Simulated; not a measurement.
## NbSi2P4 bilayer, AA': dipole of the cell against applied field, fitted and tested on a withheld row

System: NbSi2P4 bilayer, AA', 8 P, 4 Si and 2 Nb in the cell. Cell as run: a = 3.479, b = 3.479, c = 39.910 Å, angles 90.0, 90.0, 120.0°, 14 atoms. From the study “NbSi2P4 bilayer (AA') in a perpendicular field”.

Method: plane-wave DFT, PBE-D3(BJ), built-in PAW; response to a field along the normal, atoms held. The program's warnings: xc potential rough in thin density. There is no gap over 0.03 eV, with or without the field. The first relaxation ran with spin and lost its moment, and the later runs have none; other magnetic states were not tried. Spin-orbit coupling is left out. The outer anions sit over the metal atoms, one of several polytypes of such layers and not the lowest for every compound.

The table, with one value held back:

```
applied field (V/Å)  dipole of the cell (e·Å)
              -0.05                   -0.0691
                  0                    0.0000
               0.05                         ?
                0.1                    0.1383
                0.2                    0.2766
                0.3                    0.4149
```

What dipole of the cell should the row at applied field = 0.05 V/Å hold? Fit a suitable law to the other rows.

**Law.** In a weak field the induced dipole is proportional to the field, so the points should lie on a straight line whose intercept is the permanent dipole. In symbols, p = c0 + c1 F, with dipole of the cell in e·Å.

**Fit.** Least squares on 5 rows: the means are 0.11 for F and 0.15214 for the value; the sums about the means are Sxx = 0.082 and Sxy = 0.113398. So c1 = Sxy/Sxx = 1.3829 and c0 = 0.15214 − c1 × 0.11 = 2.0732e-5.

```
applied field (V/Å)  computed       fit  computed − fit
              -0.05   -0.0691  -0.06912         0.00002
                  0    0.0000   0.00002        -0.00002
                0.1    0.1383   0.13831        -0.00001
                0.2    0.2766   0.27660         0.00000
                0.3    0.4149   0.41489         0.00001
```

The slope, 1.38 e Å²/V, is the response of the cell; times 14.40 eV Å it is a polarisability volume α of 19.9 Å³. Over the cell's area of 10.48 Å², 4πα/A = 23.9 Å, which in a slab model is d (1 − 1/ε).

**Prediction.** At applied field = 0.05 V/Å the law predicts 0.06917 e·Å. The computed value is 0.0691 e·Å, within one unit of its last digit of the prediction. The row lies between fitted rows, so this is an interpolation. The miss is of the size of the rounding of the printed values.

Wall times in the study that this comes from, which may hold more runs than are used here (PBE-D3(BJ), NbSi2P4, 14 atoms, k-mesh 18×18×1, cutoff 420 eV), all on 4 threads of Intel Xeon 6975P-C (Granite Rapids), shared host:

| run | runs | wall time |
| --- | --- | --- |
| SCF, bands and DOS | 2 | 49 to 50 s each |
| SCF and bands | 4 | 24 to 25 s each |

[Logs are printed without paths, hosts, clocks, repeated set-up lines and the standing remarks that a program may print on its own settings, such as how far it seeks lower states.]

[Hosts, paths, dates, database ids (printed as entryN), source tags and the programs' standing remarks are cut or masked in the printed files.]

[Maps of the electrostatic potential energy from the program leave out the sawtooth potential of an applied field or a dipole correction, so their vacuum need not be flat; planar profiles and work functions include it.]
